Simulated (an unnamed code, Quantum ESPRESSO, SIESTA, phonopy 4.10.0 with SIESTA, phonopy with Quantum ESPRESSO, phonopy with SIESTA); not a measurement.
# Li3SeI (Pm-3m): zone-centre modes from displaced atoms, part 2 of 2

Is this structure of Li3SeI (Pm-3m) stable at the zone centre, and do the programs agree?

Quantum ESPRESSO 7.5; DFT PBE, scalar-relativistic, plane waves, SSSP efficiency pseudopotentials (first level; the others are named where they enter).

So far, highest optical zone-centre mode (no LO-TO term) (cm⁻¹): step 5 (force constants by phonopy, Quantum ESPRESSO PBE (own cell)) 455.

The structure was built from a prototype and need not be the compound's stable phase.

## 7. Force constants by phonopy, SIESTA PBE DZP

Level of this step: DFT PBE, numerical atomic orbitals (DZP), PseudoDojo norm-conserving pseudopotentials converted to PSML (phonopy 4.10.0 with SIESTA).

Contents of phonons.py:

```python
import numpy as np
import phonopy

ph = phonopy.load('phonopy_disp.yaml', produce_fc=False, is_nac=False)
f = np.load('forces.npy')
ph.forces = f - f.mean(axis=1, keepdims=True)
ph.produce_force_constants()
ph.symmetrize_force_constants()
ph.run_qpoints([[0, 0, 0]])
print('THz', np.round(ph.qpoints.frequencies[0], 3))
ph.set_irreps([0, 0, 0], degeneracy_tolerance=0.05)
ph.show_irreps()
```

Run with:

```bash
$ python phonons.py
```

Log:

```text
THz [-4.89  -4.89  -4.89  -3.756 -3.756 -3.756 -0.    -0.     0.     2.569
  2.569  2.569 14.265 14.265 14.265]

-------------------------------
  Irreducible representations
-------------------------------
q-point: [0. 0. 0.]
Point group: m-3m
Point group at q-point: m-3m

Original rotation matrices:

     1         2         3         4         5         6
 --------  --------  --------  --------  --------  --------
  1  0  0  -1  0  0   0 -1  0   0  1  0  -1  0  0   1  0  0
  0  1  0   0 -1  0   1  0  0  -1  0  0   0 -1  0   0  1  0
  0  0  1   0  0 -1   0  0  1   0  0 -1   0  0  1   0  0 -1

     7         8         9        10        11        12
 --------  --------  --------  --------  --------  --------
  0  1  0   0 -1  0   1  0  0  -1  0  0   0 -1  0   0  1  0
 -1  0  0   1  0  0   0 -1  0   0  1  0  -1  0  0   1  0  0
  0  0  1   0  0 -1   0  0 -1   0  0  1   0  0 -1   0  0  1

    13        14        15        16        17        18
 --------  --------  --------  --------  --------  --------
 -1  0  0   1  0  0   0  1  0   0 -1  0   0  0  1   0  0 -1
  0  1  0   0 -1  0   1  0  0  -1  0  0   1  0  0  -1  0  0
  0  0 -1   0  0  1   0  0 -1   0  0  1   0  1  0   0 -1  0

    19        20        21        22        23        24
 --------  --------  --------  --------  --------  --------
  0  0  1   0  0 -1   0  0  1   0  0 -1   0  0  1   0  0 -1
  0 -1  0   0  1  0  -1  0  0   1  0  0   0  1  0   0 -1  0
  1  0  0  -1  0  0   0 -1  0   0  1  0  -1  0  0   1  0  0

    25        26        27        28        29        30
 --------  --------  --------  --------  --------  --------
  0  0 -1   0  0  1   0  0 -1   0  0  1   0  0 -1   0  0  1
  1  0  0  -1  0  0   0 -1  0   0  1  0  -1  0  0   1  0  0
  0 -1  0   0  1  0  -1  0  0   1  0  0   0  1  0   0 -1  0

    31        32        33        34        35        36
 --------  --------  --------  --------  --------  --------
  0  0 -1   0  0  1   0  1  0   0 -1  0   1  0  0  -1  0  0
[...]
37        38        39        40        41        42
 --------  --------  --------  --------  --------  --------
[...]
43        44        45        46        47        48
 --------  --------  --------  --------  --------  --------
[...]
Transformation matrix:

 1.000  0.000  0.000
 0.000  1.000  0.000
 0.000  0.000  1.000

Rotation matrices after transformation matrix:

     E         i        C4        S4       C4^2       sgh
 --------  --------  --------  --------  --------  --------
[...]
C4        S4       C4^2       sgh       C2        sgd
 --------  --------  --------  --------  --------  --------
[...]
C4^2       sgh       C2        sgd       C3        S6
 --------  --------  --------  --------  --------  --------
[...]
C2        sgd       C3        S6        C4        S4
 --------  --------  --------  --------  --------  --------
[...]
C3        S6        C2        sgd       C3        S6
 --------  --------  --------  --------  --------  --------
[...]
C4        S4        C3        S6        C4        S4
 --------  --------  --------  --------  --------  --------
[...]
0  1  0   0 -1  0   0  0  1   0  0 -1   0  0  1   0  0 -1
  1  0  0  -1  0  0   1  0  0  -1  0  0   0 -1  0   0  1  0

    C3        S6        C2        sgd       C3        S6
 --------  --------  --------  --------  --------  --------
  0 -1  0   0  1  0  -1  0  0   1  0  0   0 -1  0   0  1  0
  0  0  1   0  0 -1   0  0  1   0  0 -1   0  0 -1   0  0  1
 -1  0  0   1  0  0   0  1  0   0 -1  0   1  0  0  -1  0  0

    C2        sgd       C3        S6        C4        S4
 --------  --------  --------  --------  --------  --------
 -1  0  0   1  0  0   0  1  0   0 -1  0   1  0  0  -1  0  0
  0  0 -1   0  0  1   0  0 -1   0  0  1   0  0 -1   0  0  1
  0 -1  0   0  1  0  -1  0  0   1  0  0   0  1  0   0 -1  0

Character table:

  1 (  -4.890): T2u
    ( 3,   0.0) ( 3, 180.0) ( 1, 180.0) ( 1,   0.0) ( 1, 180.0) ( 1,   0.0)
    ( 1, 180.0) ( 1,   0.0) ( 1, 180.0) ( 1,   0.0) ( 1,   0.0) ( 1, 180.0)
    ( 1, 180.0) ( 1,   0.0) ( 1,   0.0) ( 1, 180.0) ( 0,   0.0) ( 0,   0.0)
    ( 1,   0.0) ( 1, 180.0) ( 0,   0.0) ( 0,   0.0) ( 1, 180.0) ( 1,   0.0)
    ( 0,   0.0) ( 0,   0.0) ( 1,   0.0) ( 1, 180.0) ( 0,   0.0) ( 0,   0.0)
    ( 1, 180.0) ( 1,   0.0) ( 0,   0.0) ( 0,   0.0) ( 1, 180.0) ( 1,   0.0)
    ( 0,   0.0) ( 0,   0.0) ( 1,   0.0) ( 1, 180.0) ( 0,   0.0) ( 0,   0.0)
    ( 1,   0.0) ( 1, 180.0) ( 0,   0.0) ( 0,   0.0) ( 1, 180.0) ( 1,   0.0)

  4 (  -3.756): T1u
    ( 3,   0.0) ( 3, 180.0) ( 1,   0.0) ( 1, 180.0) ( 1, 180.0) ( 1,   0.0)
    ( 1,   0.0) ( 1, 180.0) ( 1, 180.0) ( 1,   0.0) ( 1, 180.0) ( 1,   0.0)
    ( 1, 180.0) ( 1,   0.0) ( 1, 180.0) ( 1,   0.0) ( 0,   0.0) ( 0,   0.0)
    ( 1, 180.0) ( 1,   0.0) ( 0,   0.0) ( 0,   0.0) ( 1,   0.0) ( 1, 180.0)
    ( 0,   0.0) ( 0,   0.0) ( 1, 180.0) ( 1,   0.0) ( 0,   0.0) ( 0,   0.0)
    ( 1,   0.0) ( 1, 180.0) ( 0,   0.0) ( 0,   0.0) ( 1,   0.0) ( 1, 180.0)
    ( 0,   0.0) ( 0,   0.0) ( 1, 180.0) ( 1,   0.0) ( 0,   0.0) ( 0,   0.0)
    ( 1, 180.0) ( 1,   0.0) ( 0,   0.0) ( 0,   0.0) ( 1,   0.0) ( 1, 180.0)

  7 (  -0.000): T1u
[...]
10 (   2.569): T1u
[...]
13 (  14.265): T1u
    ( 3,   0.0) ( 3, 180.0) ( 1,   0.0) ( 1, 180.0) ( 1, 180.0) ( 1,   0.0)
    ( 1,   0.0) ( 1, 180.0) ( 1, 180.0) ( 1,   0.0) ( 1, 180.0) ( 1,   0.0)
    ( 1, 180.0) ( 1,   0.0) ( 1, 180.0) ( 1,   0.0) ( 0,   0.0) ( 0,   0.0)
    ( 1, 180.0) ( 1,   0.0) ( 0,   0.0) ( 0,   0.0) ( 1,   0.0) ( 1, 180.0)
    ( 0,   0.0) ( 0,   0.0) ( 1, 180.0) ( 1,   0.0) ( 0,   0.0) ( 0,   0.0)
    ( 1,   0.0) ( 1, 180.0) ( 0,   0.0) ( 0,   0.0) ( 1,   0.0) ( 1, 180.0)
    ( 0,   0.0) ( 0,   0.0) ( 1, 180.0) ( 1,   0.0) ( 0,   0.0) ( 0,   0.0)
    ( 1, 180.0) ( 1,   0.0) ( 0,   0.0) ( 0,   0.0) ( 1,   0.0) ( 1, 180.0)
```

Numbers from this step:

| Item | Value |
| --- | --- |
| highest optical zone-centre mode (no LO-TO term) | 475.8 cm⁻¹ |
| lowest optical zone-centre mode | -163.1 cm⁻¹ |

No LO-TO term; unit eigenvectors of the mass-weighted matrix. The modes at Γ (shares of kinetic energy by element, %) (negative means imaginary):

```csv
mode,frequency (cm⁻¹),symmetry,I %,Se %,Li %
1,-163.1,T2u,0,0,100
2,-163.1,T2u,0,0,100
3,-163.1,T2u,0,0,100
4,-125.3,T1u,10,0,90
5,-125.3,T1u,10,0,90
6,-125.3,T1u,10,0,90
7,0.0,T1u,56,35,9
8,0.0,T1u,56,35,9
9,0.0,T1u,56,35,9
10,85.7,T1u,34,58,8
11,85.7,T1u,34,58,8
12,85.7,T1u,34,58,8
13,475.8,T1u,0,7,93
14,475.8,T1u,0,7,93
15,475.8,T1u,0,7,93
```

Displacements in mode 3 (-163.1 cm⁻¹), the largest set to 1:
```
I1   0.00  0.00  0.00
Se2  0.00  0.00  0.00
Li3 -0.09  0.50  0.00
Li4  0.09  0.00 -1.00
Li5  0.00 -0.50  1.00
```

Displacements in mode 12 (85.7 cm⁻¹), the largest set to 1:
```
I1   0.00 -0.60  0.28
Se2  0.00  1.00 -0.46
Li3  0.00 -0.61 -0.40
Li4  0.00  0.86  0.28
Li5  0.00 -0.61  0.28
```

The highest optical mode goes from 455 cm⁻¹ in the first level to 476 cm⁻¹ in the same cell.

## 8. Side by side: Quantum ESPRESSO PBE SSSP efficiency 60 (own cell) and SIESTA PBE DZP

Modes are matched by rank at each shared wavevector, so modes of unlike symmetry can be paired where their order differs.

The SIESTA run has an energy shift of 0.02 Ry.

Numbers from this step:

* root-mean-square difference: 37.35 cm⁻¹
* largest difference: 65.37 cm⁻¹

Mode numbers are those of the first run; the acoustic modes at Γ are left out. Frequencies side by side, by row:

```csv
q (reciprocal lattice),mode,Quantum ESPRESSO PBE SSSP efficiency 60 (own cell) (cm⁻¹),SIESTA PBE DZP (cm⁻¹)
0 0 0,1,-97.74,-163.1
0 0 0,2,-97.74,-163.1
0 0 0,3,-97.74,-163.1
0 0 0,4,-96.24,-125.3
0 0 0,5,-96.24,-125.3
0 0 0,6,-96.24,-125.3
0 0 0,10,89.27,85.69
0 0 0,11,89.27,85.69
0 0 0,12,89.27,85.69
0 0 0,13,454.6,475.8
0 0 0,14,454.6,475.8
0 0 0,15,454.6,475.8
```

The largest difference on the solved modes is 65.4 cm⁻¹, 14 % of the first level's highest frequency, between 98i and 163i cm⁻¹ as paired by rank.

## 9. Forces on displaced atoms, SIESTA PBE DZP

Contents of forces.py:

```python
import os
import numpy as np
from ase.io import read, write
from ase.units import Rydberg
from ase.calculators.siesta import Siesta
from ase.calculators.siesta.parameters import Species
from glob import glob

def calculator(label):
    return Siesta(label='siesta', directory=label, command='mpirun -n 4 siesta < PREFIX.fdf > PREFIX.out', xc='PBE', basis_set='DZP',
                  energy_shift=0.005 * Rydberg, mesh_cutoff=800 * Rydberg, spin='non-polarized', pseudo_path=os.path.abspath('pseudo'), symlink_pseudos=True,
                  species=[Species(symbol=e, basis_set='DZP', pseudopotential=e + '.psml') for e in ['I', 'Se', 'Li']],
                  fdf_arguments={'kgrid.MonkhorstPack': ['4 0 0 0.0', '0 4 0 0.0', '0 0 4 0.0'], 'SCF.DM.Tolerance': 1e-6, 'MaxSCFIterations': 200, 'SCF.MustConverge': True,
                                 'ElectronicTemperature': '0.01 eV', 'SCF.Mixer.Weight': 0.2, 'SCF.Mixer.History': 8, 'Diag.ParallelOverK': True, 'PAO.Polarization.NonPerturbative': True,
                                 'Grid.CellSampling': ['0.5 0.5 0.0', '0.5 0.0 0.5', '0.0 0.5 0.5']})

forces = []
for name in sorted(glob('POSCAR-*')):
    atoms = read(name, format='vasp')
    atoms.calc = calculator(name.replace('POSCAR', 'disp'))
    forces.append(atoms.get_forces())
    print(name, 'energy', round(atoms.get_potential_energy(), 6), 'eV  largest force', round(float(abs(forces[-1]).max()), 5), 'eV/A', flush=True)
np.save('forces.npy', np.array(forces))
```

Contents of POSCAR:

```
I  Se Li
 1.0000000000000000
     4.9250876999999997    0.0000000000000000    0.0000000000000000
     0.0000000000000000    4.9250876999999997    0.0000000000000000
     0.0000000000000000    0.0000000000000000    4.9250876999999997
 I   Se  Li 
   1   1   3
Direct
  0.0000000000000000  0.0000000000000000  0.0000000000000000
  0.5000000000000000  0.5000000000000000  0.5000000000000000
  0.5000000000000000  0.5000000000000000  0.0000000000000000
  0.5000000000000000  0.0000000000000000  0.5000000000000000
  0.0000000000000000  0.5000000000000000  0.5000000000000000
```

Contents of displace.py:

```python
import phonopy
from phonopy.interface.calculator import read_crystal_structure, write_supercells_with_displacements

cell, info = read_crystal_structure('POSCAR', interface_mode='vasp')
ph = phonopy.Phonopy(cell, supercell_matrix=[1, 1, 1], primitive_matrix='P')
ph.generate_displacements(distance=0.02)
write_supercells_with_displacements('vasp', ph.supercell, ph.supercells_with_displacements)
ph.save('phonopy_disp.yaml')
print(len(ph.supercells_with_displacements), 'displaced supercells of', len(ph.supercell), 'atoms')
```

Run with:

```bash
$ python displace.py
$ python forces.py
```

Log:

```text
POSCAR-001 energy -4243.634249 eV  largest force 0.02094 eV/A
POSCAR-002 energy -4243.633187 eV  largest force 0.11461 eV/A
POSCAR-003 energy -4243.633815 eV  largest force 0.07714 eV/A
```

Worked out from the results:

- net force left over, by displaced cell: 3.80e-4, 1.00e-4, 1.00e-5 eV/Å

The largest force components lie between 0.021 and 0.11 eV/Å.

## 10. From forces to phonons, SIESTA PBE DZP

phonons.py is that of step 7.

Run with:

```bash
$ python phonons.py
```

Log:

```text
THz [-3.71  -3.71  -3.71  -3.492 -3.492 -3.492 -0.    -0.     0.     2.563
  2.563  2.563 14.372 14.372 14.372]

-------------------------------
  Irreducible representations
-------------------------------
q-point: [0. 0. 0.]
Point group: m-3m
Point group at q-point: m-3m

Original rotation matrices:

     1         2         3         4         5         6
 --------  --------  --------  --------  --------  --------
  1  0  0  -1  0  0   0 -1  0   0  1  0  -1  0  0   1  0  0
  0  1  0   0 -1  0   1  0  0  -1  0  0   0 -1  0   0  1  0
  0  0  1   0  0 -1   0  0  1   0  0 -1   0  0  1   0  0 -1

     7         8         9        10        11        12
 --------  --------  --------  --------  --------  --------
[...]
13        14        15        16        17        18
 --------  --------  --------  --------  --------  --------
[...]
37        38        39        40        41        42
[...]
43        44        45        46        47        48
[...]
Transformation matrix:

 1.000  0.000  0.000
 0.000  1.000  0.000
[...]
C2        sgd       C3        S6        C4        S4
[...]
C3        S6        C2        sgd       C3        S6
[...]
C4        S4        C3        S6        C4        S4
[...]
C3        S6        C2        sgd       C3        S6
 --------  --------  --------  --------  --------  --------
[...]
C2        sgd       C3        S6        C4        S4
 --------  --------  --------  --------  --------  --------
[...]
0  0 -1   0  0  1   0  0 -1   0  0  1   0  0 -1   0  0  1
  0 -1  0   0  1  0  -1  0  0   1  0  0   0  1  0   0 -1  0

Character table:

  1 (  -3.710): T2u
    ( 3,   0.0) ( 3, 180.0) ( 1, 180.0) ( 1,   0.0) ( 1, 180.0) ( 1,   0.0)
    ( 1, 180.0) ( 1,   0.0) ( 1, 180.0) ( 1,   0.0) ( 1,   0.0) ( 1, 180.0)
    ( 1, 180.0) ( 1,   0.0) ( 1,   0.0) ( 1, 180.0) ( 0,   0.0) ( 0,   0.0)
[...]
4 (  -3.492): T1u
[...]
7 (  -0.000): T1u
[...]
10 (   2.563): T1u
[...]
13 (  14.372): T1u
[...]
( 0,   0.0) ( 0,   0.0) ( 1, 180.0) ( 1,   0.0) ( 0,   0.0) ( 0,   0.0)
    ( 1, 180.0) ( 1,   0.0) ( 0,   0.0) ( 0,   0.0) ( 1,   0.0) ( 1, 180.0)
```

Numbers from this step:

```yaml
highest_optical_zone_centre_mode_no_lo_to_term: 479.4 cm⁻¹
lowest_optical_zone_centre_mode: -123.7 cm⁻¹
```

No LO-TO term; unit eigenvectors of the mass-weighted matrix. The modes at Γ (shares of kinetic energy by element, %) (negative means imaginary):

```csv
mode,frequency (cm⁻¹),symmetry,I %,Se %,Li %
1,-123.7,T2u,0,0,100
2,-123.7,T2u,0,0,100
3,-123.7,T2u,0,0,100
4,-116.5,T1u,11,0,89
5,-116.5,T1u,11,0,89
6,-116.5,T1u,11,0,89
7,0.0,T1u,56,35,9
8,0.0,T1u,56,35,9
9,0.0,T1u,56,35,9
10,85.5,T1u,33,58,9
11,85.5,T1u,33,58,9
12,85.5,T1u,33,58,9
13,479.4,T1u,0,7,93
14,479.4,T1u,0,7,93
15,479.4,T1u,0,7,93
```

The highest optical mode goes from 455 cm⁻¹ in the first level to 479 cm⁻¹ in the same cell.

## 11. Side by side: Quantum ESPRESSO PBE SSSP efficiency 60 (own cell) and SIESTA PBE DZP

Modes are paired by rank here, not by symmetry.

The SIESTA run has an energy shift of 0.005 Ry.

Worked out from the results:

* root-mean-square difference: 20.7 cm⁻¹
* largest difference: 26 cm⁻¹

Mode numbers are those of the first run; the acoustic modes at Γ are left out. Frequencies side by side, by row:

```csv
q (reciprocal lattice),mode,Quantum ESPRESSO PBE SSSP efficiency 60 (own cell) (cm⁻¹),SIESTA PBE DZP (cm⁻¹)
0 0 0,1,-97.74,-123.7
0 0 0,2,-97.74,-123.7
0 0 0,3,-97.74,-123.7
0 0 0,4,-96.24,-116.5
0 0 0,5,-96.24,-116.5
0 0 0,6,-96.24,-116.5
0 0 0,10,89.27,85.49
0 0 0,11,89.27,85.49
0 0 0,12,89.27,85.49
0 0 0,13,454.6,479.4
0 0 0,14,454.6,479.4
0 0 0,15,454.6,479.4
```

The largest difference on the solved modes is 26.0 cm⁻¹, 5.7 % of the first level's highest frequency, between 98i and 124i cm⁻¹ as paired by rank.

## 12. All levels side by side

Results are set side by side.

Optical modes at the zone centre, no LO-TO term. Levels:

```csv
level,volume (Å³/atom),highest (cm⁻¹),median (cm⁻¹),lowest optical (cm⁻¹),imaginary modes
Quantum ESPRESSO PBE SSSP efficiency 60 (own cell),23.89,454.6,-3.5,-97.7,6
SIESTA PBE DZP,23.89,475.8,-19.8,-163.1,6
SIESTA PBE DZP,23.89,479.4,-15.5,-123.7,6
```

The highest mode spans 454.6 to 479.4 cm⁻¹ over the rows.

## 13. Results

```
space group after relaxation                                                        : Pm-3m
highest and lowest optical mode, Quantum ESPRESSO PBE SSSP efficiency 60 (own cell) : 455 and -98 cm⁻¹
highest and lowest optical mode, SIESTA PBE DZP                                     : 476 and -163 cm⁻¹
highest and lowest optical mode, SIESTA PBE DZP                                     : 479 and -124 cm⁻¹
highest optical zone-centre mode (no LO-TO term) (first level)                      : 454.6 cm⁻¹
```

**Reading.** With Quantum ESPRESSO PBE the optical modes of Li3SeI at the zone centre run from 98i to 455 cm⁻¹, so the structure is a saddle point at this level. Without the LO-TO term the highest polar mode is the transverse one. In the first level's cell, SIESTA PBE DZP misses Quantum ESPRESSO PBE SSSP efficiency 60 by 4.6 %, and SIESTA PBE DZP, the farthest, misses it by 8.2 % of its highest frequency (root mean square). Imaginary modes count as negative numbers here; near zero a small change of the force constants moves a frequency far, so these shares overstate differences in soft modes and another measure could rank the levels otherwise. Where modes are paired by rank, a crossing of modes can hide larger changes than these shares show. Every level has imaginary modes at the zone centre, so this structure is a saddle point. No LO-TO term was added to the displaced-cell results, so polar modes near Γ lack their splitting. These are harmonic frequencies at zero temperature: anharmonic shifts and linewidths and thermal expansion are left out. Spin-orbit coupling is left out, which can matter for the heavy elements here. The structure is a hypothetical one, built on a prototype.

[Host names and launcher messages were left out of these logs when they were recorded.]

[Logs are printed without paths, hosts, clocks, repeated set-up lines and the standing remarks that a program may print on its own settings, such as how far it seeks lower states.]

[Hosts, paths, dates, database ids (printed as entryN), source tags and the programs' standing remarks are cut or masked in the printed files.]
